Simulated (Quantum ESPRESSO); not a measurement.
# Carriers in CsH (invented, h-BN type), part 3 of 6

Aim: where do the bands of CsH (invented, h-BN type) have their extrema, how heavy are electrons and holes, and what Seebeck coefficient follows?

Quantum ESPRESSO 7.5; DFT LDA, scalar-relativistic, plane waves, PseudoDojo stringent norm-conserving pseudopotentials.

So far, gap on the ground-state mesh (eV): step 2 (a first look on a coarse mesh) 2.50; step 3 (relaxing the structure) 2.56. The relaxed cell has a = 5.092, c = 6.077 Å (conventional setting).

### 4. Ground state

The self-consistent density of the unstrained cell, on which its band runs build.

Input file scf.in:

```
&control
   calculation = 'scf'
   prefix = 'x'
   outdir = './tmp'
   pseudo_dir = './pseudo'
   tprnfor = .true.
   tstress = .true.
/
&system
   ibrav = 0
   nat = 4
   ntyp = 2
   ecutwfc = 74.0
   occupations = 'fixed'
   nbnd = 12
/
&electrons
   conv_thr = 1.0d-12
   mixing_beta = 0.7
   electron_maxstep = 100
/
ATOMIC_SPECIES
 Cs    132.9055  Cs.upf
 H       1.0080  H.upf
CELL_PARAMETERS angstrom
     5.091746540    0.000000000    0.000000000
    -2.545873270    4.409581853    0.000000000
     0.000000000    0.000000000    6.076500607
ATOMIC_POSITIONS crystal
 Cs     0.333333333   0.666666667   0.250000000
 Cs     0.666666667   0.333333333   0.750000000
 H      0.666666667   0.333333333   0.250000000
 H      0.333333333   0.666666667   0.750000000
K_POINTS automatic
 6 6 4 0 0 0
```

Started as:

```bash
$ OMP_NUM_THREADS=1 mpirun -n 4 pw.x -nk 4 -in scf.in > scf.out
```

Output:

```text
[banner, memory and clock lines left out]
Program PWSCF v.7.5

     Message from routine setup:
     using ibrav=0 with symmetry is DISCOURAGED, use correct ibrav instead

     G-vector sticks info

     bravais-lattice index     =            0
     lattice parameter (alat)  =       9.6220  a.u.
     unit-cell volume          =     920.6919 (a.u.)^3
     number of atoms/cell      =            4
     number of atomic types    =            2
     number of electrons       =        20.00
     number of Kohn-Sham states=           12
     kinetic-energy cutoff     =      74.0000  Ry
     charge density cutoff     =     296.0000  Ry
     scf convergence threshold =      1.0E-12
     mixing beta               =       0.7000
     number of iterations used =            8  plain     mixing
     Exchange-correlation= SLA  PW   NOGX NOGC
                           (   1   4   0   0   0   0   0)

     celldm(1)=   9.622006  celldm(2)=   0.000000  celldm(3)=   0.000000
     celldm(4)=   0.000000  celldm(5)=   0.000000  celldm(6)=   0.000000

     crystal axes: (cart. coord. in units of alat)
               a(1) = (   1.000000   0.000000   0.000000 )
               a(2) = (  -0.500000   0.866025   0.000000 )
               a(3) = (   0.000000   0.000000   1.193402 )

     reciprocal axes: (cart. coord. in units 2 pi/alat)
               b(1) = (  1.000000  0.577350 -0.000000 )
               b(2) = (  0.000000  1.154701  0.000000 )
               b(3) = (  0.000000 -0.000000  0.837941 )

     PseudoPot. # 1 for Cs read from file:
     ./pseudo/Cs.upf
     Pseudo is Norm-conserving + core correction, Zval =  9.0
     Using radial grid of 2328 points,  8 beta functions with:
                l(1) =   0
                l(2) =   0
                l(3) =   1
                l(4) =   1
                l(5) =   2
                l(6) =   2
                l(7) =   3
                l(8) =   3

     PseudoPot. # 2 for H  read from file:
     ./pseudo/H.upf
     Pseudo is Norm-conserving, Zval =  1.0
     Using radial grid of 1180 points,  3 beta functions with:
                l(1) =   0
                l(2) =   0
                l(3) =   1

     atomic species   valence    mass     pseudopotential
     Cs                9.00   132.90550     Cs( 1.00)
     H                 1.00     1.00800     H ( 1.00)

     24 Sym. Ops., with inversion, found (12 have fractional translation)

   Cartesian axes

     site n.     atom                  positions (alat units)
         1        Cs     tau(   1) = (  -0.0000000   0.5773503   0.2983505  )
         2        Cs     tau(   2) = (   0.5000000   0.2886751   0.8950515  )
         3        H      tau(   3) = (   0.5000000   0.2886751   0.2983505  )
         4        H      tau(   4) = (  -0.0000000   0.5773503   0.8950515  )

     number of k points=    21
                       cart. coord. in units 2pi/alat
        k(    1) = (   0.0000000   0.0000000   0.0000000), wk =   0.0138889
        k(    2) = (   0.0000000   0.0000000   0.2094851), wk =   0.0277778
        k(    3) = (   0.0000000   0.0000000  -0.4189703), wk =   0.0138889
        k(    4) = (   0.0000000   0.1924501   0.0000000), wk =   0.0833333
        k(    5) = (   0.0000000   0.1924501   0.2094851), wk =   0.1666667
        k(    6) = (   0.0000000   0.1924501  -0.4189703), wk =   0.0833333
        k(    7) = (   0.0000000   0.3849002   0.0000000), wk =   0.0833333
        k(    8) = (   0.0000000   0.3849002   0.2094851), wk =   0.1666667
        k(    9) = (   0.0000000   0.3849002  -0.4189703), wk =   0.0833333
        k(   10) = (   0.0000000  -0.5773503   0.0000000), wk =   0.0416667
        k(   11) = (   0.0000000  -0.5773503   0.2094851), wk =   0.0833333
        k(   12) = (   0.0000000  -0.5773503  -0.4189703), wk =   0.0416667
        k(   13) = (   0.1666667   0.2886751   0.0000000), wk =   0.0833333
        k(   14) = (   0.1666667   0.2886751   0.2094851), wk =   0.1666667
        k(   15) = (   0.1666667   0.2886751  -0.4189703), wk =   0.0833333
        k(   16) = (   0.1666667   0.4811252   0.0000000), wk =   0.1666667
        k(   17) = (   0.1666667   0.4811252   0.2094851), wk =   0.3333333
        k(   18) = (   0.1666667   0.4811252  -0.4189703), wk =   0.1666667
        k(   19) = (   0.3333333   0.5773503   0.0000000), wk =   0.0277778
        k(   20) = (   0.3333333   0.5773503   0.2094851), wk =   0.0555556
        k(   21) = (   0.3333333   0.5773503  -0.4189703), wk =   0.0277778

     Dense  grid:    79089 G-vectors     FFT dimensions: (  54,  54,  64)

     Initial potential from superposition of free atoms

     starting charge      19.9381, renormalised to      20.0000
     Starting wfcs are   12 randomized atomic wfcs

     per-process dynamical memory:    59.5 Mb

     Self-consistent Calculation

     iteration #  1     ecut=    74.00 Ry     beta= 0.70
     Davidson diagonalization with overlap
     ethr =  1.00E-02,  avg # of iterations =  4.3

     total energy              =     -95.99742022 Ry
     estimated scf accuracy    <       0.38402949 Ry

     iteration #  2     ecut=    74.00 Ry     beta= 0.70
     Davidson diagonalization with overlap
     ethr =  1.92E-03,  avg # of iterations =  2.9

     total energy              =     -96.09384443 Ry
     estimated scf accuracy    <       0.02792869 Ry

     iteration #  3     ecut=    74.00 Ry     beta= 0.70
     Davidson diagonalization with overlap
     ethr =  1.40E-04,  avg # of iterations =  3.0

     total energy              =     -96.09799034 Ry
     estimated scf accuracy    <       0.00090136 Ry

     iteration #  4     ecut=    74.00 Ry     beta= 0.70
     Davidson diagonalization with overlap
     c_bands:  1 eigenvalues not converged
     ethr =  4.51E-06,  avg # of iterations =  8.2

     total energy              =     -96.09830830 Ry
     estimated scf accuracy    <       0.00026811 Ry

     iteration #  5     ecut=    74.00 Ry     beta= 0.70
     Davidson diagonalization with overlap
     ethr =  1.34E-06,  avg # of iterations =  3.7

     total energy              =     -96.09838771 Ry
     estimated scf accuracy    <       0.00000893 Ry

     iteration #  6     ecut=    74.00 Ry     beta= 0.70
     Davidson diagonalization with overlap
     ethr =  4.46E-08,  avg # of iterations =  5.6

     total energy              =     -96.09839737 Ry
     estimated scf accuracy    <       0.00000061 Ry

     iteration #  7     ecut=    74.00 Ry     beta= 0.70
     Davidson diagonalization with overlap
     ethr =  3.03E-09,  avg # of iterations =  5.5

     total energy              =     -96.09839799 Ry
     estimated scf accuracy    <       0.00000003 Ry

     iteration #  8     ecut=    74.00 Ry     beta= 0.70
     Davidson diagonalization with overlap
     ethr =  1.61E-10,  avg # of iterations =  4.8

     total energy              =     -96.09839801 Ry
     estimated scf accuracy    <          1.3E-10 Ry

     iteration #  9     ecut=    74.00 Ry     beta= 0.70
     Davidson diagonalization with overlap
     ethr =  6.59E-13,  avg # of iterations =  8.2

     total energy              =     -96.09839801 Ry
     estimated scf accuracy    <          2.2E-11 Ry

     iteration # 10     ecut=    74.00 Ry     beta= 0.70
     Davidson diagonalization with overlap
     ethr =  1.12E-13,  avg # of iterations =  4.0

     total energy              =     -96.09839801 Ry
     estimated scf accuracy    <          7.1E-12 Ry

     iteration # 11     ecut=    74.00 Ry     beta= 0.70
     Davidson diagonalization with overlap
     ethr =  1.00E-13,  avg # of iterations =  2.0

     End of self-consistent calculation

          k = 0.0000 0.0000 0.0000 (  9877 PWs)   bands (ev):

   -18.5615 -18.3978  -5.7585  -5.3394  -5.3394  -5.0272  -5.0272  -4.7998
     1.0749   1.5981   6.6858   6.9543

          k = 0.0000 0.0000 0.2095 (  9907 PWs)   bands (ev):

   -18.5377 -18.4220  -5.6627  -5.2946  -5.2946  -5.0738  -5.0738  -4.9994
     1.4516   1.8109   6.6642   6.7827

          k = 0.0000 0.0000-0.4190 (  9800 PWs)   bands (ev):

   -18.4800 -18.4800  -5.3799  -5.3799  -5.1851  -5.1851  -5.1851  -5.1851
     1.9680   1.9680   6.7460   6.7460

          k = 0.0000 0.1925 0.0000 (  9893 PWs)   bands (ev):

   -18.5487 -18.4043  -5.7017  -5.4089  -5.3781  -5.1169  -5.0150  -4.8566
     1.3251   1.7477   5.6925   7.2852

          k = 0.0000 0.1925 0.2095 (  9902 PWs)   bands (ev):

   -18.5276 -18.4255  -5.6898  -5.3267  -5.3079  -5.2585  -5.0700  -4.9059
     1.6735   1.9679   5.6598   6.4256

          k = 0.0000 0.1925-0.4190 (  9858 PWs)   bands (ev):

   -18.4766 -18.4766  -5.5472  -5.5472  -5.2002  -5.2002  -5.0713  -5.0713
     2.1527   2.1527   5.7226   5.7226

          k = 0.0000 0.3849 0.0000 (  9907 PWs)   bands (ev):

   -18.5175 -18.4230  -5.5547  -5.5506  -5.4455  -5.2723  -5.0036  -5.0000
     1.7960   2.0012   5.3371   6.6100

          k = 0.0000 0.3849 0.2095 (  9892 PWs)   bands (ev):

   -18.5034 -18.4366  -5.7608  -5.5201  -5.3838  -5.2248  -5.0690  -4.9063
     2.0883   2.2368   5.3081   5.9674

          k = 0.0000 0.3849-0.4190 (  9912 PWs)   bands (ev):

   -18.4697 -18.4697  -5.7502  -5.7502  -5.2301  -5.2301  -4.9713  -4.9713
     2.4828   2.4828   5.3570   5.3570

          k = 0.0000-0.5774 0.0000 (  9900 PWs)   bands (ev):

   -18.4943 -18.4400  -5.6224  -5.4760  -5.4359  -5.3401  -5.1224  -4.9955
     2.0157   2.0854   5.4503   6.3205

          k = 0.0000-0.5774 0.2095 (  9886 PWs)   bands (ev):

   -18.4859 -18.4475  -5.8021  -5.6136  -5.4100  -5.1754  -5.0706  -4.9400
     2.2703   2.3343   5.4175   5.8505

          k = 0.0000-0.5774-0.4190 (  9904 PWs)   bands (ev):

   -18.4662 -18.4662  -5.8323  -5.8323  -5.2449  -5.2449  -4.9389  -4.9389
     2.6118   2.6118   5.4011   5.4011

          k = 0.1667 0.2887 0.0000 (  9901 PWs)   bands (ev):

   -18.5264 -18.4173  -5.5981  -5.4822  -5.4673  -5.2192  -5.0166  -4.9602
     1.6867   1.9557   5.3441   6.6546

          k = 0.1667 0.2887 0.2095 (  9894 PWs)   bands (ev):

   -18.5102 -18.4330  -5.7289  -5.4895  -5.3664  -5.2292  -5.0851  -4.8927
     1.9964   2.1869   5.3265   6.0498

          k = 0.1667 0.2887-0.4190 (  9904 PWs)   bands (ev):

   -18.4714 -18.4714  -5.6973  -5.6973  -5.2439  -5.2439  -4.9785  -4.9785
     2.4174   2.4174   5.3990   5.3990

          k = 0.1667 0.4811 0.0000 (  9890 PWs)   bands (ev):

   -18.4944 -18.4399  -5.6031  -5.4807  -5.4373  -5.3341  -5.1206  -5.0228
     2.0292   2.1266   5.4471   6.1437

          k = 0.1667 0.4811 0.2095 (  9895 PWs)   bands (ev):

   -18.4860 -18.4474  -5.7607  -5.6173  -5.4660  -5.1328  -5.1062  -4.9350
     2.2974   2.3713   5.4491   5.9288

          k = 0.1667 0.4811-0.4190 (  9892 PWs)   bands (ev):

   -18.4662 -18.4662  -5.8096  -5.8096  -5.2968  -5.2968  -4.9126  -4.9126
     2.6509   2.6509   5.4843   5.4843

          k = 0.3333 0.5774 0.0000 (  9933 PWs)   bands (ev):

   -18.4656 -18.4656  -5.6325  -5.4249  -5.4249  -5.2788  -5.2788  -5.0474
     2.1775   2.1775   5.6421   5.9150

          k = 0.3333 0.5774 0.2095 (  9903 PWs)   bands (ev):

   -18.4650 -18.4650  -5.6890  -5.6890  -5.5538  -5.1409  -5.0124  -5.0124
     2.4326   2.4326   5.7647   6.0167

          k = 0.3333 0.5774-0.4190 (  9888 PWs)   bands (ev):

   -18.4645 -18.4645  -5.8216  -5.8216  -5.3546  -5.3546  -4.8779  -4.8779
     2.7503   2.7503   6.1389   6.1395

     highest occupied, lowest unoccupied level (ev):     2.7503    5.3081

!    total energy              =     -96.09839801 Ry
     estimated scf accuracy    <          1.9E-13 Ry

     The total energy is the sum of the following terms:
     one-electron contribution =     -18.99199867 Ry
     hartree contribution      =      14.95798874 Ry
     xc contribution           =     -28.82718716 Ry
     ewald contribution        =     -63.23720092 Ry

     convergence has been achieved in  11 iterations

     Forces acting on atoms (cartesian axes, Ry/au):

     atom    1 type  1   force =    -0.00000000    0.00000000    0.00000000
     atom    2 type  1   force =     0.00000000    0.00000000   -0.00000000
     atom    3 type  2   force =     0.00000000   -0.00000000    0.00000000
     atom    4 type  2   force =     0.00000000    0.00000000    0.00000000

     Total force =     0.000000     Total SCF correction =     0.000000

     Computing stress (Cartesian axis) and pressure

          total   stress  (Ry/bohr**3)                   (kbar)     P=        0.02
   0.00000034  -0.00000000   0.00000000            0.05       -0.00        0.00
  -0.00000000   0.00000034   0.00000000           -0.00        0.05        0.00
   0.00000000   0.00000000  -0.00000023            0.00        0.00       -0.03

     XML data file, charge density, pseudopotentials, collected wavefunctions
```

It took 17 s on 4 MPI ranks of Arm Neoverse V2, shared host; peak memory 0.13 GiB; 67 s of CPU time.

At this level the gap is 2.56 eV on the k-mesh of the self-consistent run, which can miss the band edges.

(Continued in part 4 of 6.)

[Launcher and loader lines and one remark on files are left out of these logs.]

[Logs are printed without paths, hosts, clocks, repeated set-up lines and the standing remarks that a program may print on its own settings, such as how far it seeks lower states.]

[Hosts, paths, dates, database ids (printed as entryN), source tags and the programs' standing remarks are cut or masked in the printed files.]
